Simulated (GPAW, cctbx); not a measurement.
# Reading charge transfer from structure factors

AlCo3C, Pm-3m (no. 221), a = 3.7310 Å, b = 3.7310 Å, c = 3.7310 Å, α = 90.00°, β = 90.00°, γ = 90.00°.

| atom | mult. | x | y | z |
| --- | --- | --- | --- | --- |
| Co1 | 3 | 0 | 1/2 | 1/2 |
| Al1 | 1 | 0 | 0 | 0 |
| C1 | 1 | 1/2 | 1/2 | 1/2 |

The structure was built from the perovskite structure type, with a starting volume within about 10 % of a database entry's, and then relaxed; it need not be the stable form.

Absolute values of the static structure factors of the conventional cell from DFT (PBE, GPAW) against free spherical atoms, in electrons:

| hkl | d (Å) | free atoms | crystal |
| --- | --- | --- | --- |
| 010 | 3.731 | 17.62 | 18.00 |
| 011 | 2.638 | 8.35 | 8.37 |
| 111 | 2.154 | 65.15 | 65.01 |
| 020 | 1.865 | 66.96 | 67.00 |
| 021 | 1.669 | 12.27 | 12.37 |
| 121 | 1.523 | 6.89 | 6.79 |
| 022 | 1.319 | 54.72 | 54.71 |
| 122 | 1.244 | 9.83 | 9.81 |
| 030 | 1.244 | 9.83 | 9.55 |
| 031 | 1.180 | 5.67 | 5.75 |

**Question.** Which way does charge move, and which reflections show it best?

Project each element's phase sum on the total phase. |F| rises if density moves to atoms that scatter in phase and falls if it moves to atoms that scatter against it; the rule is for low angles, since changes of shape take over beyond. Where all elements are in phase the terms compete, and the compactness of the donor's and the acceptor's density matters too.

| hkl | Co in phase | Al in phase | C in phase | change (e) | (%) |
| --- | --- | --- | --- | --- | --- |
| 010 | +1.0 | -1.0 | +1.0 | +0.38 | +2.2 |
| 011 | +1.0 | -1.0 | -1.0 | +0.02 | +0.3 |
| 111 | +3.0 | +1.0 | -1.0 | -0.14 | -0.2 |
| 020 | +3.0 | +1.0 | +1.0 | +0.04 | +0.1 |
| 021 | +1.0 | -1.0 | +1.0 | +0.10 | +0.8 |
| 121 | +1.0 | -1.0 | -1.0 | -0.10 | -1.5 |
| 022 | +3.0 | +1.0 | +1.0 | -0.01 | 0.0 |
| 122 | +1.0 | -1.0 | +1.0 | -0.02 | -0.2 |

Low-angle reflections that set elements apart and change by more than 0.05 e: 010 and 111 (011 hardly moves and tells little). The signs fit a gain of density on C and a loss on Al. The best witness is 010, +2.2 %, where C enters with +1.0. The real-space density agrees: Voronoi charges Co -0.01, Al +0.30, C -0.28 e. The shortest bond, Co–C, has Δρ = +0.07 e/Å³ at its midpoint.

What the underlying runs cost (AlCo3C), on shared hosts:

| program | run | level | atoms | k-mesh | cutoff | hardware | wall time |
| --- | --- | --- | --- | --- | --- | --- | --- |
| GPAW | relaxation | PBE, spin-polarised | 5 | 5×5×5 | 670 eV | 4 MPI ranks of Arm Neoverse V2 | 24 s |
| GPAW | SCF and density | PBE, spin-polarised | 5 | 6×6×6 | 550 eV | 4 MPI ranks of Arm Neoverse V2 | 18 s |
| cctbx | structure factors | – | – | – | – | 1 thread of Arm Neoverse V2 | 0.23 s |

Each time is that of one step. Some steps read the files of earlier runs, which need not all be listed here.
